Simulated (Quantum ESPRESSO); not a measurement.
## InP (4H polytype, cell built by hand): band edges, effective masses and transport

Aim: where do the bands of InP (4H polytype, cell built by hand) have their extrema, how heavy are electrons and holes, and what Seebeck coefficient follows?

Main program and level: Quantum ESPRESSO 7.5; DFT PBEsol, scalar-relativistic, plane waves, GBRV ultrasoft pseudopotentials.

### Step 1. Set-up

The structure is hexagonal, space group P6_3mc (No. 186). The conventional cell has a = 4.150 Å, b = 4.150 Å, c = 13.554 Å, α = 90.00°, β = 90.00°, γ = 120.00°. Nearest to In lie 4 P at 2.54 Å. In has 4 P at 2.54 Å nearest. Nearest to P lie 4 In at 2.54 Å. Nearest to P lie 4 In at 2.54 Å. Farther neighbours are not listed.

Structure file:

```cif
data_structure
_symmetry_space_group_name_H-M 'P6_3mc'
_symmetry_Int_Tables_number 186
_cell_length_a 4.1500
_cell_length_b 4.1500
_cell_length_c 13.5538
_cell_angle_alpha 90.000
_cell_angle_beta 90.000
_cell_angle_gamma 120.000
_cell_volume 202.16
loop_
_atom_site_label
_atom_site_type_symbol
_atom_site_symmetry_multiplicity
_atom_site_Wyckoff_symbol
_atom_site_fract_x
_atom_site_fract_y
_atom_site_fract_z
_atom_site_occupancy
In1 In 2 b 0.66667 0.33333 0.00000 1
In2 In 2 a 0.00000 0.00000 0.25000 1
P1 P 2 b 0.66667 0.33333 0.18750 1
P2 P 2 a 0.00000 0.00000 0.43750 1
```

### Step 2. A first look on a coarse mesh

A cheap first run: it tells metal from semiconductor and sets the mesh and the occupations of what follows.

The input, probe.in:

```
&CONTROL
  calculation = 'scf'
  prefix      = 'x'
  outdir      = './tmp'
  pseudo_dir  = './pseudo'
  tprnfor     = .true.
  tstress     = .true.
  verbosity   = 'high'
/
&SYSTEM
  ibrav       = 0
  nat         = 8
  ntyp        = 2
  ecutwfc     = 40.0
  ecutrho     = 240.0
  occupations = 'smearing'
  smearing    = 'gaussian'
  degauss     = 0.01
/
&ELECTRONS
  conv_thr         = 1.0d-07
  mixing_beta      = 0.7
  electron_maxstep = 100
/
ATOMIC_SPECIES
 In    114.8180  In.upf
 P      30.9738  P.upf
CELL_PARAMETERS angstrom
     4.150000000    0.000000000    0.000000000
    -2.075000000    3.594005000    0.000000000
     0.000000000    0.000000000   13.553843000
ATOMIC_POSITIONS crystal
 In     0.666667000   0.333333000   0.000000000
 In     0.000000000   0.000000000   0.250000000
 In     0.333333000   0.666667000   0.500000000
 In     0.000000000   0.000000000   0.750000000
 P      0.666667000   0.333333000   0.187500000
 P      0.000000000   0.000000000   0.437500000
 P      0.333333000   0.666667000   0.687500000
 P      0.000000000   0.000000000   0.937500000
K_POINTS automatic
 6 6 2 0 0 0
```

Run with:

```bash
$ OMP_NUM_THREADS=1 mpirun -n 4 pw.x -nk 4 -in probe.in > probe.out
```

What it wrote:

```text
Program PWSCF v.7.5

     This program is part of the open-source Quantum ESPRESSO suite
     for quantum simulation of materials; please cite
         "P. Giannozzi et al., J. Phys.:Condens. Matter 21 395502 (2009);
         "P. Giannozzi et al., J. Phys.:Condens. Matter 29 465901 (2017);
         "P. Giannozzi et al., J. Chem. Phys. 152 154105 (2020);
     in publications or presentations arising from this work. More details at

     Message from routine setup:
     using ibrav=0 with symmetry is DISCOURAGED, use correct ibrav instead

     G-vector sticks info
     --------------------
     sticks:   dense  smooth     PW     G-vecs:    dense   smooth      PW
     Sum        1027     673    199                85741    46555    7539

     Using Slab Decomposition

     bravais-lattice index     =            0
     lattice parameter (alat)  =       7.8424  a.u.
     unit-cell volume          =    1364.2244 (a.u.)^3
     number of atoms/cell      =            8
     number of atomic types    =            2
     number of electrons       =        72.00
     number of Kohn-Sham states=           43
     kinetic-energy cutoff     =      40.0000  Ry
     charge density cutoff     =     240.0000  Ry
     scf convergence threshold =      1.0E-07
     mixing beta               =       0.7000
     number of iterations used =            8  plain     mixing
     Exchange-correlation= SLA  PW   PSX  PSC
                           (   1   4  10   8   0   0   0)

     celldm(1)=   7.842363  celldm(2)=   0.000000  celldm(3)=   0.000000
     celldm(4)=   0.000000  celldm(5)=   0.000000  celldm(6)=   0.000000

     crystal axes: (cart. coord. in units of alat)
               a(1) = (   1.000000   0.000000   0.000000 )
               a(2) = (  -0.500000   0.866025   0.000000 )
               a(3) = (   0.000000   0.000000   3.265986 )

     reciprocal axes: (cart. coord. in units 2 pi/alat)
               b(1) = (  1.000000  0.577350 -0.000000 )
               b(2) = (  0.000000  1.154701  0.000000 )
               b(3) = (  0.000000 -0.000000  0.306186 )

     PseudoPot. # 1 for In read from file:
     ./pseudo/In.upf
     Pseudo is Ultrasoft + core correction, Zval = 13.0
     Using radial grid of  889 points,  6 beta functions with:
                l(1) =   0
                l(2) =   0
                l(3) =   1
                l(4) =   1
                l(5) =   2
                l(6) =   2
     Q(r) pseudized with  6 coefficients,  rinner =    1.400   1.400   1.400
                                                       1.400   1.400

     PseudoPot. # 2 for P  read from file:
     ./pseudo/P.upf
     Pseudo is Ultrasoft + core correction, Zval =  5.0
     Using radial grid of  903 points,  6 beta functions with:
                l(1) =   0
                l(2) =   0
                l(3) =   1
                l(4) =   1
                l(5) =   2
                l(6) =   2
     Q(r) pseudized with  8 coefficients,  rinner =    1.300   1.300   1.300
                                                       1.300   1.300

     atomic species   valence    mass     pseudopotential
     In               13.00   114.81800     In( 1.00)
     P                 5.00    30.97380     P ( 1.00)

     12 Sym. Ops. (no inversion) found ( 6 have fractional translation)

                                    s                        frac. trans.

      isym =  1     identity

 cryst.   s( 1) = (     1          0          0      )
                  (     0          1          0      )
                  (     0          0          1      )

 cart.    s( 1) = (  1.0000000  0.0000000  0.0000000 )
                  (  0.0000000  1.0000000  0.0000000 )
                  (  0.0000000  0.0000000  1.0000000 )

      isym =  2     180 deg rotation - cart. axis [0,0,1]

 cryst.   s( 2) = (    -1          0          0      )    f =(  0.0000000 )
                  (     0         -1          0      )       (  0.0000000 )
                  (     0          0          1      )       ( -0.5000000 )

 cart.    s( 2) = ( -1.0000000  0.0000000  0.0000000 )    f =(  0.0000000 )
                  (  0.0000000 -1.0000000  0.0000000 )       (  0.0000000 )
                  (  0.0000000  0.0000000  1.0000000 )       ( -1.6329931 )

      isym =  3      60 deg rotation - cryst. axis [0,0,1]

 cryst.   s( 3) = (     1          1          0      )    f =( -0.0000010 )
                  (    -1          0          0      )       (  0.0000000 )
                  (     0          0          1      )       ( -0.5000000 )

 cart.    s( 3) = (  0.5000000 -0.8660255  0.0000000 )    f =( -0.0000010 )
                  (  0.8660253  0.5000000  0.0000000 )       (  0.0000000 )
                  (  0.0000000  0.0000000  1.0000000 )       ( -1.6329931 )

      isym =  4      60 deg rotation - cryst. axis [0,0,-1]

 cryst.   s( 4) = (     0         -1          0      )    f =( -0.0000000 )
                  (     1          1          0      )       (  0.0000010 )
                  (     0          0          1      )       ( -0.5000000 )

 cart.    s( 4) = (  0.5000000  0.8660255  0.0000000 )    f =( -0.0000005 )
                  ( -0.8660253  0.5000000  0.0000000 )       (  0.0000009 )
                  (  0.0000000  0.0000000  1.0000000 )       ( -1.6329931 )

      isym =  5     120 deg rotation - cryst. axis [0,0,1]

 cryst.   s( 5) = (     0          1          0      )
                  (    -1         -1          0      )
                  (     0          0          1      )

 cart.    s( 5) = ( -0.5000000 -0.8660255  0.0000000 )
                  (  0.8660253 -0.5000000  0.0000000 )
                  (  0.0000000  0.0000000  1.0000000 )

      isym =  6     120 deg rotation - cryst. axis [0,0,-1]

 cryst.   s( 6) = (    -1         -1          0      )
                  (     1          0          0      )
                  (     0          0          1      )

 cart.    s( 6) = ( -0.5000000  0.8660255  0.0000000 )
                  ( -0.8660253 -0.5000000  0.0000000 )
                  (  0.0000000  0.0000000  1.0000000 )

      isym =  7     inv. 180 deg rotation - cart. axis [0,1,0]

 cryst.   s( 7) = (     1          0          0      )    f =( -0.0000010 )
                  (    -1         -1          0      )       (  0.0000000 )
                  (     0          0          1      )       ( -0.5000000 )

 cart.    s( 7) = (  1.0000000  0.0000000  0.0000000 )    f =( -0.0000010 )
                  (  0.0000000 -1.0000000  0.0000000 )       (  0.0000000 )
                  (  0.0000000  0.0000000  1.0000000 )       ( -1.6329931 )

[...]
1.7613   1.7613   5.2484   5.2484   5.9569   5.9569   5.9569   5.9570
     6.6717   6.6717   6.6717   6.6718   8.2047   8.2047   8.5045   8.5045
    10.9623  10.9625  10.9868

     occupation numbers
     1.0000   1.0000   1.0000   1.0000   1.0000   1.0000   1.0000   1.0000
[...]
0.0000   0.0000   0.0000

          k = 0.0000 0.1925 0.0000 (  5800 PWs)   bands (ev):

[...]
10.4593  10.5461  10.9680

     occupation numbers
[...]
0.0000   0.0000   0.0000

          k = 0.0000 0.1925-0.1531 (  5810 PWs)   bands (ev):

[...]
10.4535  10.4535  11.3405

     occupation numbers
[...]
0.0000   0.0000   0.0000

          k = 0.0000 0.3849 0.0000 (  5818 PWs)   bands (ev):

[...]
9.9699  10.6249  11.3646

     occupation numbers
[...]
0.0000   0.0000   0.0000

          k = 0.0000 0.3849-0.1531 (  5824 PWs)   bands (ev):

[...]
10.2680  10.2680  11.5003

     occupation numbers
[...]
0.0000   0.0000   0.0000

          k = 0.0000-0.5774 0.0000 (  5826 PWs)   bands (ev):

[...]
9.7903  10.6302  11.3834

     occupation numbers
[...]
0.0000   0.0000   0.0000

          k = 0.0000-0.5774-0.1531 (  5836 PWs)   bands (ev):

[...]
9.8255   9.8256  11.2546

     occupation numbers
[...]
0.0000   0.0000   0.0000

          k = 0.1667 0.2887 0.0000 (  5834 PWs)   bands (ev):

[...]
occupation numbers
[...]
k = 0.1667 0.2887-0.1531 (  5832 PWs)   bands (ev):

[...]
occupation numbers
[...]
k = 0.1667 0.4811 0.0000 (  5845 PWs)   bands (ev):

[...]
occupation numbers
[...]
k = 0.1667 0.4811-0.1531 (  5838 PWs)   bands (ev):

[...]
occupation numbers
[...]
k = 0.3333 0.5774 0.0000 (  5862 PWs)   bands (ev):

[...]
occupation numbers
[...]
k = 0.3333 0.5774-0.1531 (  5844 PWs)   bands (ev):

[...]
-7.1657  -7.1657  -7.1501  -7.1500  -2.4458  -2.4458  -2.4329  -2.4329
     1.2884   1.2884   1.3207   1.3207   3.2761   3.2761   3.8217   3.8217
     4.8109   4.8109   5.0657   5.0657   9.3487   9.3487  10.2484  10.2484
[...]
occupation numbers
     1.0000   1.0000   1.0000   1.0000   1.0000   1.0000   1.0000   1.0000
     1.0000   1.0000   1.0000   1.0000   1.0000   1.0000   1.0000   1.0000
     1.0000   1.0000   1.0000   1.0000   1.0000   1.0000   1.0000   1.0000
     1.0000   1.0000   1.0000   1.0000   1.0000   1.0000   1.0000   1.0000
     1.0000   1.0000   1.0000   1.0000   0.0000   0.0000   0.0000   0.0000
[...]
the Fermi energy is     7.1741 ev

!    total energy              =    -594.77111902 Ry
     estimated scf accuracy    <       0.00000010 Ry
     smearing contrib. (-TS)   =      -0.00000161 Ry
     internal energy E=F+TS    =    -594.77111741 Ry

     The total energy is F=E-TS. E is the sum of the following terms:
     one-electron contribution =    -223.92967641 Ry
     hartree contribution      =     160.50086129 Ry
     xc contribution           =    -173.13598245 Ry
     ewald contribution        =    -358.20631984 Ry

     convergence has been achieved in   9 iterations

     Forces acting on atoms (cartesian axes, Ry/au):

     atom    1 type  1   force =     0.00000000    0.00000000   -0.00122644
     atom    2 type  1   force =     0.00000000    0.00000000    0.00041137
     atom    3 type  1   force =     0.00000000    0.00000000   -0.00122644
     atom    4 type  1   force =    -0.00000000   -0.00000000    0.00041137
     atom    5 type  2   force =     0.00000000    0.00000000    0.00214345
     atom    6 type  2   force =     0.00000000    0.00000000   -0.00132838
     atom    7 type  2   force =     0.00000000    0.00000000    0.00214345
     atom    8 type  2   force =     0.00000000    0.00000000   -0.00132838
     The non-local contrib.  to forces
     atom    1 type  1   force =    -0.00000000    0.00000000   -0.00220288
     atom    2 type  1   force =     0.00000000    0.00000000   -0.00362367
     atom    3 type  1   force =     0.00000000    0.00000000   -0.00220288
     atom    4 type  1   force =     0.00000000   -0.00000000   -0.00362367
     atom    5 type  2   force =     0.00000000    0.00000000    0.00304523
     atom    6 type  2   force =     0.00000000    0.00000000    0.00231432
     atom    7 type  2   force =     0.00000000    0.00000000    0.00304523
     atom    8 type  2   force =     0.00000000   -0.00000000    0.00231432
     The ionic contribution  to forces
[...]
The local contribution  to forces
[...]
The core correction contribution to forces
[...]
The Hubbard contrib.    to forces
[...]
The SCF correction term to forces
     atom    1 type  1   force =     0.00000001   -0.00000001   -0.00035105
     atom    2 type  1   force =    -0.00000001    0.00000001    0.00039253
     atom    3 type  1   force =    -0.00000003    0.00000002   -0.00035105
     atom    4 type  1   force =    -0.00000001    0.00000001    0.00039253
     atom    5 type  2   force =     0.00000000   -0.00000000    0.00015942
     atom    6 type  2   force =     0.00000000   -0.00000000   -0.00019184
     atom    7 type  2   force =     0.00000000   -0.00000000    0.00015942
     atom    8 type  2   force =    -0.00000000    0.00000000   -0.00019184

     Total force =     0.004008     Total SCF correction =     0.000824
     SCF correction compared to forces is large: reduce conv_thr to get better values

     Computing stress (Cartesian axis) and pressure

          total   stress  (Ry/bohr**3)                   (kbar)     P=       -3.21
  -0.00002676   0.00000000  -0.00000000           -3.94        0.00       -0.00
   0.00000000  -0.00002676  -0.00000000            0.00       -3.94       -0.00
  -0.00000000  -0.00000000  -0.00001191           -0.00       -0.00       -1.75

     kinetic stress (kbar)  11975.39      0.00      0.00
[...]
local   stress (kbar)   -687.50      0.01      0.00
[...]
nonloc. stress (kbar)   -483.27      0.00      0.00
[...]
hartree stress (kbar)   5718.61     -0.00     -0.00
[...]
exc-cor stress (kbar)   6386.39     -0.00      0.00
[...]
corecor stress (kbar)  -9965.85      0.00      0.00
[...]
ewald   stress (kbar) -12947.70     -0.02     -0.00
[...]
hubbard stress (kbar)      0.00      0.00      0.00
[...]
DFT-D   stress (kbar)      0.00      0.00      0.00
[...]
XDM     stress (kbar)      0.00      0.00      0.00
[...]
dft-nl  stress (kbar)      0.00      0.00      0.00
                                0.00      0.00      0.00
                                0.00      0.00      0.00

     TS-vdW  stress (kbar)      0.00      0.00      0.00
                                0.00      0.00      0.00
                                0.00      0.00      0.00

     MDB     stress (kbar)      0.00      0.00      0.00
                                0.00      0.00      0.00
                                0.00      0.00      0.00

     3D-RISM stress (kbar)      0.00      0.00      0.00
                                0.00      0.00      0.00
                                0.00      0.00      0.00

     Writing all to output data dir ./tmp/x.save/ :
     XML data file, charge density, pseudopotentials, collected wavefunctions

   JOB DONE.
```

Elapsed: 24 s, on 4 MPI ranks of Arm Neoverse V2, shared host; peak memory 0.18 GiB; 95 s of CPU time.

Numbers from this step:

- free energy: -8092.2733 eV
- energy per atom: -1011.5342 eV
- volume per atom: 25.27 Å³
- pressure: -0.321 GPa
- gap on the ground-state mesh: 0.6062 eV

Force by atom:

```csv
atom,x (eV/Å),y (eV/Å),z (eV/Å),size
In1,0.0000,0.0000,-0.0315,0.0315
In2,0.0000,0.0000,0.0106,0.0106
In3,0.0000,0.0000,-0.0315,0.0315
In4,0.0000,0.0000,0.0106,0.0106
P5,0.0000,0.0000,0.0551,0.0551
P6,0.0000,0.0000,-0.0341,0.0341
P7,0.0000,0.0000,0.0551,0.0551
P8,0.0000,0.0000,-0.0341,0.0341
```

The cell starts near rest (-0.3 GPa), and the mesh shows a gap of 0.61 eV.

[end of part 1 of 6]

[Launcher and loader lines and one remark on files are left out of these logs.]

[Logs are printed without paths, hosts, clocks, repeated set-up lines and the standing remarks that a program may print on its own settings, such as how far it seeks lower states.]

[Hosts, paths, dates, database ids (printed as entryN), source tags and the programs' standing remarks are cut or masked in the printed files.]
